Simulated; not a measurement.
# Quasiparticle gap of WSe2 (2H monolayer), part 2 of 2

Wanted: the fundamental gap of WSe2 (2H monolayer) with a many-body correction, and what it costs.

PBE, then G0W0 on it, plane waves, PAW. Known limits of the many-body steps: not at the basis limit; coarse mesh for a sheet; no spin-orbit coupling.

So far. Step 3 (Bands along the symmetry lines): The gap is indirect, with the least direct gap 0.02 eV higher.

### Step 4. G0W0 on the 6×6×1 mesh

G0W0 replaces the xc potential by the self-energy, built once from these orbitals. Only a window of levels is corrected, while the sums run over the empty bands that the input names. This step takes PAW set soft_1 files.

This step: G0W0 on PBE, plane waves, PAW; PAW set soft_1.

The input, input.yaml:

```yaml
crystal:
  lattice:
    - [3.2850216568, 0.0, 0.0]
    - [-1.6425108284, 2.8449122068, 0.0]
    - [0.0, 0.0, 29.9]
  atoms:
    - { symbol: W, position: [0.3333333333, 0.6666666667, 0.5] }
    - { symbol: Se, position: [0.6666666667, 0.3333333333, 0.5563468732] }
    - { symbol: Se, position: [0.6666666667, 0.3333333333, 0.4436531268] }
  periodic: [true, true, false]
kpoints:
  mp_grid: { grid: [6, 6, 1] }
hamiltonian:
  xc: pbe
  pseudopotentials: { kind: paw, paw: { folder: soft_1 } }
scf:
  occupations: { method: fixed }
  convergence: { dr2_threshold: 1.0e-10 }
gw:
  n_empty_bands: 454
  ecut_chi: 80.0
  qp_bands: [v2, c2]
  qp_kpoints: band_edges
  screening: { model: contour_deformation }
```

Started as:

```bash
> dft run input.yaml --threads 2 --pin off --max-ram 73728MiB --backend cuda --events-out ev --progress --plain --runs-dir out --devices 1 --max-vram 13GiB
```

Numbers of over 12 decimals in the logs are rounded to 6 here.

Output:

```text
GPUs: using 1 of 1 available (devices: 1).
[...]
GPU FFT provider: cuFFT
GPU libraries: cuBLAS 13.8.2, cuFFT 12.4.0, cuSOLVER 12.3.4
Crystal: 3 atoms, lattice volume = 279.433 Å³
Basis set: ecut = 420 eV, 5559 PW (Γ)
Bands: 28, of which v1, the nominal top of the filled ones, is band 23 counted from 1 (22 counted from 0)
Symmetry: 12 space group operations
[...]
k-points: 7 of 36 (time reversal used)
[...]
GPU buffer pool allocated for 115200 grid points (all kernels)
[...]
SCF iter  11: F=-21325.762959 eV  HF=-21325.762959 eV  |F-HF|=1.82e-11  |Δ(HF+E_count)|=  3.64e-11  Δρ=5.53e-8  dr2=1.62e-11  ethr=1.00e-12  ⟨swp⟩=18.3  Hψ=1232  notcnv=0
SCF 1 converged in 11 iterations: F = -21325.762959 eV  dr2 = 1.62e-11
[...]
NSCF: frozen V_eff on 7 k-points
the band table was solved once the SCF had ended and its energy, with any forces and stress, was formed, with the checks that follow a solve (1195 applications of the Hamiltonian). They found nothing against the state; the energy, forces and stress were not computed again (output.eigenvalues in the input reference)
[...]
G₀W₀ screening: q 1/7
[... further progress lines ...]
SCF converged after 11 iterations
Free energy (F): -21325.762959 eV
[...]
Internal energy: -21325.762959 eV  (E = F + TS)
E sigma→0 (E₀):  -21325.762959 eV
Fermi energy:    -5.052813 eV
[...]
--- Band table (eV; the first three rows and the last of 7) ---
  k-point 0: bands = [... 19 lower, -7.3201, -6.2211, -6.2211, -5.4828, -2.0618, -2.0618, -1.9101, -1.9101, ... 1 higher]
  k-point 1: bands = [... 19 lower, -6.9655, -6.8191, -6.3928, -5.6628, -2.9756, -2.5005, -2.3514, -1.4797, ... 1 higher]
  k-point 2: bands = [... 19 lower, -7.6752, -7.0680, -6.3142, -6.2186, -2.9259, -2.7258, -1.8156, -0.8171, ... 1 higher]
  k-point 6: bands = [... 19 lower, -8.7992, -8.3889, -7.4600, -5.0528, -3.3793, -2.2785, -1.5250, -0.0509, ... 1 higher]
--- G₀W₀: contour deformation, 7 samples at zero and on the imaginary axis and 2 off it, 36 q-points, 454 empty bands' worth ---
  eigenvalues of the whole cell's RPA ε∞ on this k-mesh (on a slab, of 1 + 4πα/V) = 1.1807, 4.1269, 4.1269; static W/v taken at q = 0 is 0.450945
  bands read: the sum over 477 bands ends inside a degenerate multiplet in 1 slot, whose members it reads at an even weight; the widest, k=0: bands 477 to 478 (counted from 1) at 1/2 each
  gw.qp_kpoints: band_edges: 7 of 7 stored k-points solved, in 1 pass; an edge of the gap read off the rows below is read off those points alone
    ik  band        ε_KS         Σx   Σc(E_QP)       V_xc       Z   E_QP_lin       E_QP  E_QP is
     0    22     -6.2211   -20.0046     1.2546   -18.4895  0.7318    -6.4833    -6.4815  root
     0    23     -5.4828   -18.0500     0.8330   -16.9343  0.7282    -5.7675    -5.7654  root
     0    24     -2.0618   -13.8297    -3.8125   -18.1792  0.7306    -1.5149    -1.5250  root
     0    25     -2.0618   -13.8297    -3.8125   -18.1792  0.7306    -1.5149    -1.5250  root
     1    22     -6.3928   -17.8338     1.8499   -15.4913  0.7363    -6.8932    -6.8853  root
     1    23     -5.6628   -18.7096     0.9617   -17.4885  0.7246    -5.9242    -5.9223  root
     1    24     -2.9756   -12.6278    -3.5371   -16.5890  0.7358    -2.5459    -2.5516  root
     1    25     -2.5005   -13.6208    -3.8764   -18.0500  0.7397    -1.9381    -1.9479  root
     2    22     -6.3142   -18.3001     1.2773   -16.7285  0.7177    -6.6114    -6.6085  root
     2    23     -6.2186   -18.9890     1.6913   -16.9267  0.7300    -6.5939    -6.5896  root
     2    24     -2.9259   -13.5158    -3.8170   -17.7895  0.7269    -2.4625    -2.4693  root
     2    25     -2.7258   -15.3187    -3.9330   -19.7793  0.7186    -2.1885    -2.1983  root
     3    22     -6.0725   -17.6576     1.3398   -15.9282  0.7300    -6.4669    -6.4621  root
     3    23     -5.9243   -18.3366     1.6743   -16.2491  0.7380    -6.3427    -6.3376  root
     3    24     -2.5718   -16.5344    -4.3497   -21.4662  0.7084    -1.9769    -1.9898  root
     3    25     -2.2496   -14.9511    -4.3885   -19.8436  0.7048    -1.7341    -1.7456  root
     4    22     -6.3934   -18.1987     1.9874   -15.7160  0.7344    -6.8967    -6.8887  root
     4    23     -5.8530   -19.3662     1.1298   -17.9931  0.7212    -6.0980    -6.0963  root
     4    24     -3.4014   -12.9987    -3.4229   -16.8402  0.7373    -2.9779    -2.9829  root
     4    25     -2.5766   -14.6202    -4.0634   -19.1898  0.7173    -2.0609    -2.0704  root
     5    22     -7.0947   -18.7035     2.2530   -15.9689  0.7184    -7.5854    -7.5762  root
     5    23     -5.5697   -18.4335     0.9145   -17.2455  0.7282    -5.8451    -5.8431  root
     5    24     -2.8719   -14.6713    -3.7662   -18.9123  0.7230    -2.3897    -2.3971  root
     5    25     -2.2041   -15.8467    -4.5761   -20.9816  0.7023    -1.6310    -1.6454  root
     6    22     -7.4600   -19.4168     2.3943   -16.5794  0.7057    -7.9120    -7.9031  root
     6    23     -5.0528   -18.4721     0.4424   -17.8068  0.7296    -5.2768    -5.2757  root
     6    24     -3.3793   -15.5661    -3.6362   -19.7196  0.7253    -2.8542    -2.8620  root
     6    25     -2.2785   -12.5583    -3.9908   -17.0468  0.7349    -1.7725    -1.7808  root
```

It took 14 s on 1 × NVIDIA H100 80GB HBM3 (shared by 6 runs) with 2 threads of AMD EPYC 7R13 (Zen 3), shared host; peak memory 1.7 GiB; 17 s of CPU time.

This step gave:

| Property | Result |
| --- | --- |
| bands summed | 477 |
| plane waves in the screening matrix | 493 |
| q-points in the mesh | 36 |
| G0W0 gap on the mesh | 2.293 eV |
| k of the valence top | 0.3333, 0.3333, 0 |
| k of the conduction bottom | 0.1667, 0.1667, 0 |
| starting gap on the mesh | 1.651 eV |
| Z at the valence top | 0.7296 |
| Z at the conduction bottom | 0.7373 |
| least direct G0W0 gap on the computed points | 2.414 eV |

The gap on the mesh goes from 1.65 eV to 2.29 eV, a correction of +0.64 eV. Between the two edge states, bare exchange in place of the xc potential would open the gap by 4.51 eV, and correlation takes back 3.87 eV.

Limits: finite bands, cutoff and mesh; coarse mesh for a sheet; no spin-orbit coupling. v1 is the top filled band, c1 the lowest empty one. The levels before and after the correction (eV, zero at the valence-band top of each column):

|  | conduction bottom | valence top |
| --- | --- | --- |
| Kohn-Sham | 1.65 | 0.00 |
| G0W0 | 2.29 | 0.00 |

|  | level | occupation | energy (eV) |
| --- | --- | --- | --- |
| Kohn-Sham | (0.167 0.167 0) v2 | 2 | -1.341 |
| Kohn-Sham | (0.167 0.167 0) v1 | 2 | -0.800 |
| Kohn-Sham | (0.167 0.167 0) c1 | 0 | 1.651 |
| Kohn-Sham | (0.167 0.167 0) c2 | 0 | 2.476 |
| Kohn-Sham | (0.333 0.333 0) v2 | 2 | -2.407 |
| Kohn-Sham | (0.333 0.333 0) v1 | 2 | 0.000 |
| Kohn-Sham | (0.333 0.333 0) c1 | 0 | 1.674 |
| Kohn-Sham | (0.333 0.333 0) c2 | 0 | 2.774 |
| G0W0 | (0.167 0.167 0) v2 | 2 | -1.613 |
| G0W0 | (0.167 0.167 0) v1 | 2 | -0.821 |
| G0W0 | (0.167 0.167 0) c1 | 0 | 2.293 |
| G0W0 | (0.167 0.167 0) c2 | 0 | 3.205 |
| G0W0 | (0.333 0.333 0) v2 | 2 | -2.627 |
| G0W0 | (0.333 0.333 0) v1 | 2 | 0.000 |
| G0W0 | (0.333 0.333 0) c1 | 0 | 2.414 |
| G0W0 | (0.333 0.333 0) c2 | 0 | 3.495 |

How the two edges are built up, in eV (the quasiparticle level is the starting level plus Σx plus Σc less Vxc):

| run | edge | start | Σx | Σc | Vxc | Z | QP |
| --- | --- | --- | --- | --- | --- | --- | --- |
| G0W0 | valence top | -5.05 | -18.47 | 0.44 | -17.81 | 0.73 | -5.28 |
| G0W0 | conduction bottom | -3.40 | -13.00 | -3.42 | -16.84 | 0.74 | -2.98 |

### Step 5. What spin-orbit coupling does to the gap

The many-body steps leave out spin-orbit coupling, so its effect is taken from a two-component run, with twice the bands.

This step: DFT, PBE with spin-orbit coupling, plane waves, PAW; PAW set soft_1.

The input, input.yaml:

```yaml
crystal:
  lattice:
    - [3.2850216568, 0.0, 0.0]
    - [-1.6425108284, 2.8449122068, 0.0]
    - [0.0, 0.0, 29.9]
  atoms:
    - { symbol: W, position: [0.3333333333, 0.6666666667, 0.5] }
    - { symbol: Se, position: [0.6666666667, 0.3333333333, 0.5563468732] }
    - { symbol: Se, position: [0.6666666667, 0.3333333333, 0.4436531268] }
  periodic: [true, true, false]
kpoints:
  mp_grid: { grid: [6, 6, 1] }
  band_path:
    path:
      - [0.0, 0.0, 0.0]
      - [0.5, 0.0, 0.0]
      - [0.3333333333, 0.3333333333, 0.0]
      - [0.1666666667, 0.1666666667, 0.0]
    npoints: 1
hamiltonian:
  xc: pbe
  pseudopotentials: { kind: paw_fr, paw: { folder: soft_1 } }
scf:
  occupations: { method: fixed }
  n_extra_bands: 10
magnetization:
  noncollinear: true
  spin_orbit: true
output:
  eigenvalues: true
  forces: true
  stress: true
```

Output:

```text
[...]
GPUs: using 1 of 1 available (devices: 1).
[...]
non-collinear run that drives no moment, with spin-orbit: no starting moment large enough to seed its density (crystal.atoms[].spin), no starting occupations that ask for one, no magnetisation constraint and no magnetic field, so the semilocal B_xc is pinned to zero
[...]
GPU FFT provider: cuFFT
GPU libraries: cuBLAS 13.8.2, cuFFT 12.4.0, cuSOLVER 12.3.4
Crystal: 3 atoms, lattice volume = 279.433 Å³
Basis set: ecut = 420 eV, 5559 PW (Γ), exchange–correlation on 48×48×400 points (8 copies of the dense FFT grid, shifted against one another)
Bands: 56, of which v1, the nominal top of the filled ones, is band 46 counted from 1 (45 counted from 0)
Symmetry: 12 space group operations + 12 with time reversal
[...]
k-points: 7 of 36 (time reversal used)
Projection manifold: j_resolved (fully-relativistic pseudo-atomic orbitals)
[...]
GPU buffer pool allocated for 115200 grid points (all kernels)
[...]
SCF iter   1: F=—  HF=-21351.028292 eV  |F-HF|=—  |Δ(HF+E_count)|=         —  Δρ=1.64e-2  dr2=1.11e0  dr2_m=0.00e0 (ungated)  ethr=2.44e-3  |M|=0.00e0 ∫|m|=0.00e0 μB  |m|>n=0.0e0 m-floor=0.0e0 τ_xc=0.0e0  β_m=0.30  ⟨swp⟩=2.0  Hψ=2440  notcnv=0  defer=37
[...]
spin=Noncollinear: Resta preconditioning applied to the charge; magnetization (m_x, m_y, m_z) channels mix plain (no charge-response kernel on spin).
SCF iter   2: F=—  HF=-21350.822825 eV  |F-HF|=—  |Δ(HF+E_count)|=   2.05e-1  Δρ=1.09e-2  dr2=3.31e-1  dr2_m=0.00e0 (ungated)  ethr=2.41e-3  |M|=0.00e0 ∫|m|=0.00e0 μB  |m|>n=0.0e0 m-floor=0.0e0 τ_xc=0.0e0  β_m=0.48  ⟨swp⟩=3.0  Hψ=573  notcnv=0  defer=38
[...]
SCF iter  10: F=-21350.710571 eV  HF=-21350.710571 eV  |F-HF|=9.74e-9  |Δ(HF+E_count)|=   8.52e-8  Δρ=6.92e-7  dr2=4.40e-9  dr2_m=0.00e0 (ungated)  ethr=2.17e-10  |M|=0.00e0 ∫|m|=0.00e0 μB  |m|>n=0.0e0 m-floor=0.0e0 τ_xc=0.0e0  ⟨swp⟩=27.4  Hψ=3445  notcnv=0
SCF 1 converged in 10 iterations: F = -21350.710571 eV  dr2 = 4.40e-9
[...]
SCF converged after 10 iterations
Magnetization: |M| = 0.0000 μB,  M = (+0.0000, +0.0000, +0.0000) μB
Absolute magnetization: 0.0000 μB (∫|m|)
  site 0: m = (+0.0000, +0.0000, +0.0000) μB, |m| = 0.0000 μB  (R = 1.05 Å)
  site 1: m = (+0.0000, +0.0000, +0.0000) μB, |m| = 0.0000 μB  (R = 1.05 Å)
  site 2: m = (+0.0000, +0.0000, +0.0000) μB, |m| = 0.0000 μB  (R = 1.05 Å)
Free energy (F): -21350.710571 eV
[...]
Internal energy: -21350.710571 eV  (E = F + TS)
E sigma→0 (E₀):  -21350.710571 eV
Fermi energy:    -4.808480 eV
[...]
--- Forces (eV/Å), atoms counted from 1 ---
  atom   1  W      0.00000000     0.00000000     0.00000000
  atom   2  Se    -0.00000000     0.00000000     0.12699920
  atom   3  Se    -0.00000000     0.00000000    -0.12699920
  max |Σ_I F_I| component: 2.31e-18 eV/Å
--- 2D stress c σ (N/m, compression-positive) ---
        1.826261      -0.000000       0.000000
        0.000000       1.826261       0.000000
        0.000000       0.000000       0.000000
  P = ½ c Tr σ = 1.8263 N/m
--- Band table (eV; the first three rows and the last of 7) ---
  k-point 0: bands = [... 42 lower, -6.0348, -6.0348, -5.3893, -5.3893, -2.2305, -2.2305, -1.9821 (-1.9821°), -1.9821 (-1.9821°), ... 6 higher]
  k-point 1: bands = [... 42 lower, -6.3701, -6.3701, -5.6082, -5.6082, -2.9823, -2.9823, -2.4843, -2.4843, ... 6 higher]
  k-point 2: bands = [... 42 lower, -6.3962, -6.3962, -6.0881, -6.0881, -2.9918, -2.9918, -2.6605, -2.6605, ... 6 higher]
  k-point 6: bands = [... 42 lower, -7.5088, -7.4309, -5.2633, -4.8085, -3.4252, -3.3799, -2.2545, -2.2518, ... 6 higher]
  ° read free of the cell's end (the report's vacuum.weakly_bound_levels)
```

It took 5.9 s on 1 × NVIDIA H100 80GB HBM3 (shared by 6 runs) with 2 threads; peak memory 1.1 GiB; 4.8 s of CPU time.

This step gave:

* gap: 1.312 eV
* valence top at: K
* conduction bottom at: k = (0.167, 0.167, 0.000)
* least direct gap: 1.383 eV
* cell height: 29.9 Å
* thickness between outer atoms: 3.370 Å
* ionisation potential (top face): 4.808 eV
* electron affinity (top face): 3.496 eV

The gap stands −0.34 eV against PBE.

With spin-orbit coupling the PBE gap goes from 1.651 eV to 1.312 eV, a change of −0.339 eV, read at the same corners and edge points and on the mesh. Added to the G0W0 gap, 2.293 eV, it gives 1.954 eV.

### Step 6. Summary of results

| Quantity | Value |
| --- | --- |
| PBE gap | 1.65 eV, indirect (only 22 meV under the direct gap) |
| G0W0 gap on the mesh | 2.29 eV, from k = (0.333, 0.333, 0.000) to k = (0.167, 0.167, 0.000) |
| with the spin-orbit change | 1.95 eV |
| GW settings | 6×6×1 mesh, 454 empty bands, screening to 80 eV, PAW set soft_1 files |
| known limits | not at the basis limit; coarse mesh for a sheet |

**Reading.** The correction moves the gap on the mesh from 1.65 eV to 2.29 eV (+0.64 eV): the valence edge shifts by −0.22 eV and the conduction edge by +0.42 eV on the run's own scale; in a sheet such absolute shifts are far from their band limit. Z is 0.73 and 0.74 at the edges, as usual for well-defined quasiparticles. The GW step took 14 s, about 3.1 times the 4.4 s of the PBE step. The run is at finite bands, cutoff and mesh; with a second rung (208 bands and 44 eV gave 2.26 eV, 477 bands and 80 eV 2.29 eV), a line in one over the bands estimates the limit at 2.32 eV on this mesh. Against experiment, by G0W0@PBE with the spin-orbit change: the direct gap of 2.12 eV lies +0.37 eV from the measured 1.75 eV (exciton, 4 K, 2015); the gap of 1.95 eV lies +0.01 eV from the measured 1.94 eV (electronic, 4 K, on bilayer graphene on 6H-SiC(0001), 2018); the gap of 1.95 eV lies −0.17 eV from the measured 2.12 ± 0.06 eV (indirect, 77 K, on HOPG graphite, 2014); the gap of 1.95 eV lies −0.13 eV from the measured 2.08 ± 0.1 eV (electronic, 77 K, on graphite (HOPG), 2014); the direct gap of 2.12 eV lies +0.42 eV from the measured 1.7 eV (exciton, 180 K, on SiO2/Si, 2022). An exciton line or allowed optical edge lies below the quasiparticle gap by the binding energy; a forbidden edge can push the onset above it. The computed sheet is free-standing; a substrate or cover screens it further and lowers both gap and binding, while the exciton line moves little. The step to the limit would move the fundamental gap by +0.02 eV. The calculation has static nuclei and no excitons; a measured gap holds zero-point and thermal motion, which mostly lowers it. The mesh in the plane is coarse for a sheet; gap and any exciton binding can still move on denser ones.

[Paths, hosts, dates, memory and timing lines, banners, echoed tables and standing remarks are left out of the program output.]

[Logs are printed without paths, hosts, clocks, repeated set-up lines and the standing remarks that a program may print on its own settings, such as how far it seeks lower states.]

[Runs of the session that timed out or met a known fault of the program may be left out.]

[Cells called generated may have been cut or substituted from an entry of the Crystallography Open Database or the Materials Project.]

[Hosts, paths, dates, database ids (printed as entryN), source tags and the programs' standing remarks are cut or masked in the printed files.]
